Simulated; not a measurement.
# C(111) with CH2F on 25 % of the top atoms and H on the rest: bands and core levels

Aim: core-level components, unfolded bands and work function of C(111) with CH2F on 25 % of the top atoms and H on the rest.

Main program and level: unnamed code; DFT, PBE, plane-wave PAW, default files, scalar-relativistic.

### Step 1. The starting structure

The cell holds 35 atoms: 1 F, 9 H and 25 C. Cell: a = 5.044 Å, b = 5.044 Å, c = 21.668 Å, α = 90.0°, β = 90.0°, γ = 60.0°. It derives from C. How the cell was made: terminated face; group: CH2F; share of top atoms: 0.25; rest: H; oxygen in back bonds: 0; lower face: H. Regions: ad, 7 atoms (1 C, 1 F and 5 H); L1, 4 atoms (4 C); L2, 4 atoms (4 C); L3, 4 atoms (4 C); mid, 4 atoms (4 C); rest, 12 atoms (8 C and 4 H). Vacuum lies along c.

### Step 2. Layer-resolved bands, DOS and potential

This is the main run. States are solved along the surface zone's path and weighed by where they lie along the normal, since photoemission sees the top layers. The cell holds 4 small cells, so the bands are unfolded.

The input, input.yaml:

```yaml
crystal:
  lattice:
    - [5.044499777, 0.0, 0.0]
    - [2.5222498885, 4.3686649563, 0.0]
    - [0.0, 0.0, 21.6679089229]
  atoms:
    - { symbol: F, position: [0.0012613383, 0.2146851637, 0.6973229068] }
    - { symbol: H, position: [0.7946680672, -0.0251798608, 0.6790222891] }
    - { symbol: H, position: [0.1975247854, 0.7682747498, 0.6792705511] }
    - { symbol: C, position: [-0.0018483707, -0.0222436109, 0.6627317364] }
    - { symbol: H, position: [0.4886091305, 0.00405438, 0.637442038] }
    - { symbol: H, position: [0.0023121191, 0.5015118688, 0.6371077176] }
    - { symbol: H, position: [0.5074548406, 0.4917957529, 0.6375434697] }
    - { symbol: C, position: [0.0004924817, 0.0003823957, 0.5904432123] }
    - { symbol: C, position: [0.4977704464, 0.0007190827, 0.5867047683] }
    - { symbol: C, position: [0.0002854469, 0.5019646661, 0.5867061585] }
    - { symbol: C, position: [0.501692552, 0.4982682505, 0.586810618] }
    - { symbol: C, position: [0.8345787718, 0.3328727226, 0.5651896286] }
    - { symbol: C, position: [0.3331653651, 0.3336927499, 0.5639807478] }
    - { symbol: C, position: [0.8323490823, 0.8347873248, 0.5649043072] }
    - { symbol: C, position: [0.3329717687, 0.8327175136, 0.5649785906] }
    - { symbol: C, position: [0.8345267488, 0.3316394878, 0.493352852] }
    - { symbol: C, position: [0.3334048034, 0.3334215013, 0.492805993] }
    - { symbol: C, position: [0.8334233445, 0.8347668306, 0.4932567535] }
    - { symbol: C, position: [0.3320144372, 0.8334860276, 0.4932795227] }
    - { symbol: C, position: [0.1668179935, 0.1663576915, 0.4693311031] }
    - { symbol: C, position: [0.6668240737, 0.1668166081, 0.4692747441] }
    - { symbol: C, position: [0.1663597731, 0.6669163698, 0.4692995682] }
    - { symbol: C, position: [0.6667134875, 0.6665491613, 0.4697814225] }
    - { symbol: C, position: [0.166666667, 0.166666667, 0.398047275] }
    - { symbol: C, position: [0.666666667, 0.166666667, 0.398047275] }
    - { symbol: C, position: [0.166666667, 0.666666667, 0.398047275] }
    - { symbol: C, position: [0.666666667, 0.666666667, 0.398047275] }
    - { symbol: C, position: [0.0, 0.0, 0.374286233] }
    - { symbol: C, position: [0.5, 0.0, 0.374286233] }
    - { symbol: C, position: [0.0, 0.5, 0.374286233] }
    - { symbol: C, position: [0.5, 0.5, 0.374286233] }
    - { symbol: H, position: [0.0, 0.0, 0.323058401] }
    - { symbol: H, position: [0.5, 0.0, 0.323058401] }
    - { symbol: H, position: [0.0, 0.5, 0.323058401] }
    - { symbol: H, position: [0.5, 0.5, 0.323058401] }
kpoints:
  mp_grid: { grid: [6, 6, 1] }
scf:
  occupations: { method: fermi_dirac, width: 0.02 }
  n_extra_bands: 25
hamiltonian:
  xc: pbe
  pseudopotentials: { kind: paw }
output:
  forces: true
  write_potential: true
  volumetric_format: []
  dos:
    projected:
      site_lists:
        adsorbate: [3, 0, 1, 2, 4, 5, 6]
        layer_1: [7, 8, 9, 10]
        layer_2: [11, 12, 13, 14]
        layer_3: [15, 16, 17, 18]
        middle: [19, 20, 21, 22]
        other_layers: [23, 24, 25, 26, 27, 28, 29, 30, 31, 32, 33, 34]
    de: 0.05
    e_range: [-30, 12]
    method: { smearing: { sigma: 0.12, scheme: gaussian } }
  eigenstates:
    kpoints:
      - [0.33333333, -0.33333333, 0.0]
      - [0.25, -0.375, 0.0]
      - [0.16666667, -0.41666667, 0.0]
      - [0.08333333, -0.45833333, 0.0]
      - [0.0, 0.5, 0.0]
      - [-0.08333333, 0.45833333, 0.0]
      # [... 29 more points ...]
      - [0.25, 0.5, 0.0]
      - [0.29166667, -0.41666667, 0.0]
    e_range: [-8.0, 6.0]
    unfold:
      supercell_matrix: [[2, 0, 0], [0, 2, 0], [0, 0, 1]]
      layers:
        axis: 3
        edges: [0.138454, 0.426071, 0.426171, 0.573897, 0.573997, 0.881925]
efield:
  axis: 3
  dipole_correction: true
```

Started as:

```bash
$ dft run input.yaml --threads 4 --pin off --max-ram 11264MiB --backend cpu --events-out ev --progress --plain --runs-dir out
```

Numbers of over 12 decimals in the logs are rounded to 6 here.

Log:

```text
scf.n_extra_bands = 25 over 58 filled bands (N_el = 116.0): the run solves 83 bands
Engine: dft, aarch64-unknown-linux-gnu
Pseudopotentials: kind: paw
Pseudopotential: F, paw, valence charge 7, recommended cutoff 420 eV (normal), F.paw
Pseudopotential: H, paw, valence charge 1, recommended cutoff 420 eV (normal), H.paw
Pseudopotential: C, paw, valence charge 4, recommended cutoff 420 eV (normal), C.paw
Functional definition: PBE
  parameter kappa = 0.804
  parameter beta = 0.066725
  exchange = pbe_x(kappa = kappa, mu = beta*pi^2/3)
  correlation = pbe_c(beta = beta)
Crystal: 35 atoms, lattice volume = 477.512 Å³
Basis set: ecut = 420 eV, 9415 PW (Γ), exchange–correlation on 72×72×300 points (8 copies of the dense FFT grid, shifted against one another)
Bands: 83, of which v1, the nominal top of the filled ones, is band 58 counted from 1 (57 counted from 0)
Symmetry: 1 space group operations
Space group: P1 (ITA 1), of the structure as read, at distance tolerance 7.8e-5 Å
k-points: 20 of 36 (time reversal used)
Non-local potential: F, projectors of the file, l = 0: 2, l = 1: 2, l = 2: 1
Non-local potential: H, projectors of the file, l = 0: 2, l = 1: 1
Non-local potential: C, projectors of the file, l = 0: 2, l = 1: 2, l = 2: 1
PAW form: soft (Blöchl's): semilocal exchange-correlation on the pseudo side does not see the compensation charge
PAW one-centre angular grid: F, 110 points (default); XC on 64 Gauss nodes
PAW one-centre angular grid: H, 110 points (default); XC on 64 Gauss nodes
PAW one-centre angular grid: C, 110 points (default); XC on 64 Gauss nodes
Initial density: superposition of atomic densities (neutral atoms: chi_scale 0, normalization atom), corrected by the library's trained network
Initial wavefunctions: pseudopotential atomic-orbital guess
Functional: x = pbe(κ = 0.804, μ = 0.219515), c = pbe(β = 0.066725)
SCF iter   1: F=—  HF=-7222.942912 eV  |F-HF|=—  |Δ(HF+E_count)|=         —  Δρ=3.58e-3  dr2=1.63e-1  ethr=1.77e-3  p=-0.051 e·Å  D=-1.93e-2 V/Å  ΔV_dip=0.42 eV  dr2_dipole=3.14e-3  V_vac-E_F(+/−)=3.29/2.88 eV  ⟨swp⟩=15.8  Hψ=13438  notcnv=0  defer=177
efield: sawtooth ramp at fractional position 0.9602 (placed from the atoms, in the widest stretch of the axis that holds none; the zero of the levels goes with the place), width 0.1000; the density the first Hamiltonian is built on has a dipole p = -0.051 e·Å; the dipole correction subtracts the counter field D = -1.93e-2 V/Å, which shifts the + side's vacuum level by +0.42 eV against the − side's; the planar-averaged density in the ramp window peaks in size at 1.3e-4 e/Å³
preconditioner: auto → Resta (q_TF=auto, 2.155 Å⁻¹)  ε∞=2.4  [insulator: Δε(μ)=3.327 eV  Ē_g=15.500 eV  σ=0.020 eV  W_gap=1.00  n_scr=80 (ndim 8)  ℏωp=18.3 eV  f_vac=0.553  D(μ)=0.00/eV (n_scr^D=0)  ε∞_Penn≈2.4  vacuum switching on, ρ_ref=1.7e-2 e/Å³]
SCF iter   2: F=—  HF=-7222.919129 eV  |F-HF|=—  |Δ(HF+E_count)|=   2.38e-2  Δρ=2.48e-3  dr2=2.24e-2  ethr=1.41e-4  p=-0.095 e·Å  D=-3.61e-2 V/Å  ΔV_dip=0.78 eV  dr2_dipole=2.28e-4  V_vac-E_F(+/−)=3.27/2.49 eV  ⟨swp⟩=3.4  Hψ=2869  notcnv=0  defer=391
SCF iter   3: F=—  HF=-7222.919641 eV  |F-HF|=—  |Δ(HF+E_count)|=   5.12e-4  Δρ=1.00e-3  dr2=4.22e-3  ethr=1.93e-5  p=-0.095 e·Å  D=-3.60e-2 V/Å  ΔV_dip=0.78 eV  dr2_dipole=6.93e-5  V_vac-E_F(+/−)=3.16/2.38 eV  ⟨swp⟩=3.4  Hψ=2302  notcnv=0  defer=391
SCF iter   4: F=—  HF=-7222.920377 eV  |F-HF|=—  |Δ(HF+E_count)|=   7.35e-4  Δρ=1.93e-4  dr2=2.91e-4  ethr=3.64e-6  p=-0.108 e·Å  D=-4.09e-2 V/Å  ΔV_dip=0.89 eV  dr2_dipole=6.43e-5  V_vac-E_F(+/−)=3.14/2.26 eV  ⟨swp⟩=3.9  Hψ=2463  notcnv=0  defer=391
SCF iter   5: F=—  HF=-7222.920368 eV  |F-HF|=—  |Δ(HF+E_count)|=   9.26e-6  Δρ=7.75e-5  dr2=2.99e-5  ethr=2.51e-7  p=-0.104 e·Å  D=-3.94e-2 V/Å  ΔV_dip=0.85 eV  dr2_dipole=4.59e-6  V_vac-E_F(+/−)=3.11/2.25 eV  ⟨swp⟩=2.8  Hψ=2550  notcnv=0  defer=391
SCF iter   6: F=—  HF=-7222.920215 eV  |F-HF|=—  |Δ(HF+E_count)|=   1.52e-4  Δρ=2.94e-5  dr2=3.22e-6  ethr=2.58e-8  p=-0.105 e·Å  D=-3.97e-2 V/Å  ΔV_dip=0.86 eV  dr2_dipole=1.91e-7  V_vac-E_F(+/−)=3.11/2.25 eV  ⟨swp⟩=2.2  Hψ=2604  notcnv=0  defer=391
SCF iter   7: F=—  HF=-7222.920217 eV  |F-HF|=—  |Δ(HF+E_count)|=   1.13e-6  Δρ=7.23e-6  dr2=1.67e-7  ethr=2.78e-9  p=-0.105 e·Å  D=-3.96e-2 V/Å  ΔV_dip=0.86 eV  dr2_dipole=4.57e-9  V_vac-E_F(+/−)=3.11/2.25 eV  ⟨swp⟩=2.0  Hψ=2433  notcnv=0  defer=391
SCF iter   8: F=-7222.920217 eV  HF=-7222.920217 eV  |F-HF|=9.89e-9  |Δ(HF+E_count)|=   1.26e-7  Δρ=3.01e-6  dr2=2.93e-8  ethr=8.62e-11  p=-0.105 e·Å  D=-3.97e-2 V/Å  ΔV_dip=0.86 eV  dr2_dipole=6.29e-11  V_vac-E_F(+/−)=3.11/2.25 eV  ⟨swp⟩=30.1  Hψ=19397  notcnv=0
SCF 1 converged in 8 iterations: F = -7222.920217 eV  dr2 = 2.93e-8
  greatest PAW one-centre occupation: 0.931 electrons in one spin orbital (limit 2), on the F atom at site 0 (counted from 0), in its partial waves of l = 0
NSCF: frozen V_eff on 37 k-points
efield: sawtooth ramp at fractional position 0.9602 (kept from the solve that this one continues, or follows in the run), width 0.1000; the density the first Hamiltonian is built on has a dipole p = -0.105 e·Å; the dipole correction subtracts the counter field D = -3.97e-2 V/Å, which shifts the + side's vacuum level by +0.86 eV against the − side's; the planar-averaged density in the ramp window peaks in size at 4.9e-6 e/Å³
WARN: The output density's exchange-correlation potential varies sharply where the density is thin. Do not read a vacuum level from v_tot or v_xc, or from such a field of the output density. On a cell that repeats whose density bears no net charge and no dipole along the vacuum's axis use v_es (v_loc + v_h of the components); under efield.dipole_correction with no amplitude use v_es + v_field, which holds any externa [...]
SCF converged after 8 iterations
Free energy (F): -7222.920217 eV
Harris-Foulkes:  -7222.920217 eV  (|F-HF|=9.89e-9)
Internal energy: -7222.920217 eV  (E = F + TS)
E sigma→0 (E₀):  -7222.920217 eV
Fermi energy:    2.886871 eV
Dipole field:    D = -0.039662 V/Å  (p = -0.104665 e·Å, saw-weighted, corrected)
Work function:   Φ+ = 3.1128 eV   Φ− = 2.2531 eV
Levels:          The Fermi level and band energies are counted from a zero that moves with the ramp; work functions are not
--- Per-component energies (eV) ---
  E_band       = -824.492155
  E_kinetic    = 2633.072995
  E_local      = -84082.475844  (includes V_loc(G=0)·N_el)
  E_nonlocal   = 756.294530
  E_hartree    = 40912.038930
  E_xc         = -1376.762529
  E_vxc        = -1715.692373  (∫ρ·V_xc dr)
  E_paw        = -2686.225848  (= ΣΔE_a)
  E_vpaw       = -238.991394  (= ΣTr[D̂ρ^β])
  E_aug_tail   = -0.010172  (compensation charges beyond the density's cutoff)
  E_efield     = 0.002076  (sawtooth field / dipole correction)
  E_vefield    = -0.760346  (∫n·V_field dr)
  E_ewald      = 36621.145646
  E_smearing   = -0.000000  (= −TS)
  E_closure    = 0.000000  (closes the sum)
  Σ components = -7222.920217   (vs F -7222.920217, Δ=0.00e0)
--- Forces (eV/Å), atoms counted from 1 ---
  atom   1  F     -0.00327975    -0.00587972    -0.00890225
  atom   2  H      0.00355613    -0.00276015    -0.00224152
  atom   3  H      0.00147054    -0.00533938    -0.00209559
  atom   4  C      0.01493626     0.00851731     0.00793975
  atom   5  H     -0.00483273    -0.00232554    -0.00168803
  atom   6  H      0.00006774    -0.00150231    -0.00158407
  atom   7  H     -0.00392296     0.00314670     0.00425351
  atom   8  C      0.00056456     0.00047872     0.01040821
  atom   9  C     -0.01000403    -0.00039618    -0.00526125
  atom  10  C      0.00433377    -0.00025795     0.00268992
  atom  11  C     -0.00558440     0.00573572    -0.00153012
  atom  12  C     -0.00106092    -0.00632331    -0.00374128
  atom  13  C     -0.00162306     0.00230442    -0.00034218
  atom  14  C      0.00883963    -0.00255708    -0.00686050
  atom  15  C     -0.00699868     0.00140941     0.00104614
  atom  16  C      0.00072116     0.00776996     0.00366291
  atom  17  C      0.00177291    -0.00126279     0.00261423
  atom  18  C     -0.00297263     0.00281908     0.00601708
  atom  19  C      0.00604027     0.00199227     0.00376313
  atom  20  C     -0.00268519    -0.00162047    -0.00415046
  atom  21  C     -0.00008979    -0.00204096    -0.00795818
  atom  22  C     -0.00142479    -0.00094805    -0.00442743
  atom  23  C      0.00007418    -0.00091777    -0.01024202
  atom  24  C     -0.03126646    -0.03016264    -0.92117979
  atom  25  C      0.04677095    -0.00147206    -0.94243581
  atom  26  C     -0.01503295     0.04485155    -0.93423834
  atom  27  C      0.00131649    -0.01209699    -0.75270032
  atom  28  C     -0.00004406     0.00042150     0.73859186
  atom  29  C     -0.00030562     0.00019331     0.80120892
  atom  30  C      0.00037725    -0.00020921     0.79602624
  atom  31  C      0.00023685    -0.00121776     0.79325248
  atom  32  H      0.00037575     0.00014724     0.10718391
  atom  33  H      0.00121920    -0.00359205     0.11129038
  atom  34  H     -0.00280861    -0.00008551     0.11080899
  atom  35  H      0.00133731     0.00330234     0.11092786
  max |Σ_I F_I| component: 1.22e-4 eV/Å
--- Band table (eV; the first three rows and the last of 20) ---
  k-point 0: bands = [... 54 lower, 0.3601, 0.3720, 1.4190, 1.4250, 4.3377, 4.8041, 5.8416, 6.5096, ... 21 higher]
  k-point 1: bands = [... 54 lower, 0.0604, 0.1516, 0.7066, 1.1650, 4.5020, 4.9546, 6.0288, 6.6078, ... 21 higher]
  k-point 2: bands = [... 54 lower, -0.9084, -0.6742, -0.0249, 0.5104, 4.9843, 5.3679, 6.4636, 6.5756, ... 21 higher]
  k-point 19: bands = [... 54 lower, -0.5257, -0.4761, -0.2651, -0.2526, 5.5855, 5.7361, 5.7947, 6.1953, ... 21 higher]
```

It took 2.5 min on 4 threads of Arm Neoverse V1, shared host; peak memory 2 GiB; 9.9 min of CPU time.

This step gave:

* free energy: -7222.9202 eV
* Fermi energy: 2.887 eV
* symmetry operations: 1
* gap on the k-mesh: 2.913 eV
* zero of energy: valence-band maximum
* share of occupied states in no projected shell: 0.0038 of the occupied states in the window
* ionisation potential, upper face: 4.575 eV
* upper vacuum level less the lowest empty level (Kohn–Sham affinity): 1.662 eV
* ionisation potential, lower face: 3.715 eV

A(k,E), total over k along the path and E. Zero: valence-band maximum.

Values in eV⁻¹, 12 rows by 16 columns, each cell a mean:
```
0.96 1.12 0.75 1.50 2.00 2.09 2.87 2.53 1.46 1.64 1.32 1.67 1.33 1.14 0.86 0.96
0.30 0.27 0.78 0.80 1.18 1.17 1.04 1.06 1.42 1.42 1.54 1.20 1.45 0.75 0.44 0.33
0.17 0.18 0.19 0.80 1.01 0.89 0.99 0.96 0.83 1.19 0.56 0.13 0.08 0.06 0.10 0.16
0.01 0.01 0.02 0.04 0.47 1.24 1.35 1.34 0.98 0.15 0.05 0.12 0.13 0.12 0.05 0.01
0.01 0.01 0.01 0.02 0.04 0.08 0.16 0.13 0.06 0.03 0.02 0.02 0.02 0.01 0.01 0.01
0.01 0.01 0.01 0.02 0.03 0.06 0.12 0.09 0.05 0.03 0.02 0.01 0.01 0.01 0.01 0.01
0.01 0.01 0.01 0.03 0.08 0.82 1.69 1.47 0.37 0.05 0.03 0.02 0.02 0.02 0.01 0.01
0.03 0.03 0.06 0.47 1.02 2.23 2.53 2.46 1.79 1.06 0.13 0.08 0.07 0.05 0.03 0.03
0.05 0.10 0.71 0.50 1.54 1.93 1.64 1.77 1.80 1.19 1.54 1.18 0.62 0.20 0.08 0.05
0.42 0.99 0.67 1.72 1.95 1.42 0.58 0.78 1.78 1.77 1.36 1.25 1.46 1.63 0.98 0.39
2.25 1.35 1.56 1.80 1.72 0.52 0.36 0.38 1.07 1.46 1.46 1.46 1.38 1.12 1.11 2.10
1.05 1.12 1.47 1.28 0.93 0.40 0.43 0.40 0.53 1.13 0.93 1.18 1.47 1.72 2.02 1.25
```
Columns: k along the path (Å⁻¹) from 0 to 3.93; rows upwards: E (eV) from -6.24 to 7.16.

A(k,E), top over k along the path and E. Zero: valence-band maximum.

Values in eV⁻¹, 12 rows by 16 columns, each cell a mean:
```
0.28 0.30 0.24 0.40 0.56 0.54 0.73 0.66 0.42 0.47 0.40 0.45 0.44 0.31 0.23 0.27
0.23 0.20 0.27 0.37 0.35 0.47 0.43 0.45 0.47 0.45 0.47 0.34 0.36 0.30 0.30 0.25
0.14 0.16 0.15 0.25 0.47 0.21 0.14 0.14 0.37 0.40 0.16 0.05 0.04 0.03 0.09 0.13
0.01 0.01 0.01 0.01 0.05 0.41 0.54 0.51 0.20 0.02 0.03 0.10 0.10 0.10 0.05 0.01
0.00 0.00 0.00 0.01 0.01 0.02 0.03 0.02 0.01 0.01 0.01 0.01 0.01 0.01 0.00 0.00
0.00 0.00 0.00 0.01 0.01 0.01 0.02 0.02 0.01 0.01 0.00 0.00 0.00 0.00 0.00 0.00
0.00 0.00 0.00 0.01 0.02 0.12 0.26 0.22 0.06 0.01 0.01 0.01 0.01 0.01 0.00 0.00
0.02 0.02 0.02 0.10 0.19 0.48 0.63 0.60 0.36 0.20 0.04 0.04 0.04 0.04 0.02 0.02
0.03 0.05 0.16 0.11 0.33 0.40 0.24 0.29 0.39 0.28 0.29 0.23 0.13 0.06 0.04 0.03
0.27 0.37 0.31 0.50 0.54 0.40 0.27 0.30 0.48 0.49 0.48 0.41 0.41 0.44 0.36 0.26
0.53 0.37 0.39 0.47 0.43 0.18 0.15 0.15 0.28 0.37 0.34 0.39 0.41 0.35 0.30 0.50
0.36 0.31 0.40 0.36 0.25 0.18 0.19 0.18 0.20 0.33 0.28 0.29 0.32 0.43 0.54 0.40
```
Columns: k along the path (Å⁻¹) from 0 to 3.93; rows upwards: E (eV) from -6.24 to 7.16.

A(k,E), middle over k along the path and E. Zero: valence-band maximum.

Ten even steps from '0' (0.00 eV⁻¹) to '9' (1.62 eV⁻¹), each cell a mean:
```
222201345569996101222222211222
000100000122222332101332431000
000000000000000012331146410000
000000000000000000013321000000
000000000000000000000000000000
000000000000000000000000000000
000000000000000000000000000000
000000000000000000000000000000
000000000000000000000000000000
000000000000000000000000000000
000000000000000000000000000000
000000000003751000000000000000
000000000155246310000000000000
000000014466876552000000000000
000000323644644546510000000000
000013124559798431375100000000
000220054362013652113777520000
002111544530002367232111354200
132124544511111434622222123431
964235424200000123356311211249
222353233100000031222666432243
122321342000000014121122455521
```
Columns: k along the path (Å⁻¹) from 0 to 3.93; rows upwards: E (eV) from -6.24 to 7.16.

A(k,E), bottom over k along the path and E. Zero: valence-band maximum.

Ten even steps from '0' (0.00 eV⁻¹) to '9' (1.56 eV⁻¹), each cell a mean:
```
444401334335553212443443212344
000340011222222222103532332100
000034001110001112233123210000
000004600111111110153100000000
000000251011111003610000000000
000000027200000165000000000000
000000000575456720000000000000
000000000002331000000000000000
000000000000000000000000000000
000000000000000000000000000000
000000000000000000000000000000
000000000002541000000000000000
000000000134234200000000000000
000000012357995331000000000000
000000212554225533300000000000
000011013432123342243000000000
000110043220001332312444310000
001111434310001234343111232100
122124444211111132212444213321
753233332100000113223222321247
322343232100000011211233354244
121322320000000002221111235511
```
Columns: k along the path (Å⁻¹) from 0 to 3.93; rows upwards: E (eV) from -6.24 to 7.16.

(Part 1 of 3 ends here.)

[Logs are printed without paths, hosts, clocks, repeated set-up lines and the standing remarks that a program may print on its own settings, such as how far it seeks lower states.]

[Hosts, paths, dates, database ids (printed as entryN), source tags and the programs' standing remarks are cut or masked in the printed files.]

[Maps of the electrostatic potential energy from the program leave out the sawtooth potential of an applied field or a dipole correction, so their vacuum need not be flat; work functions include it.]
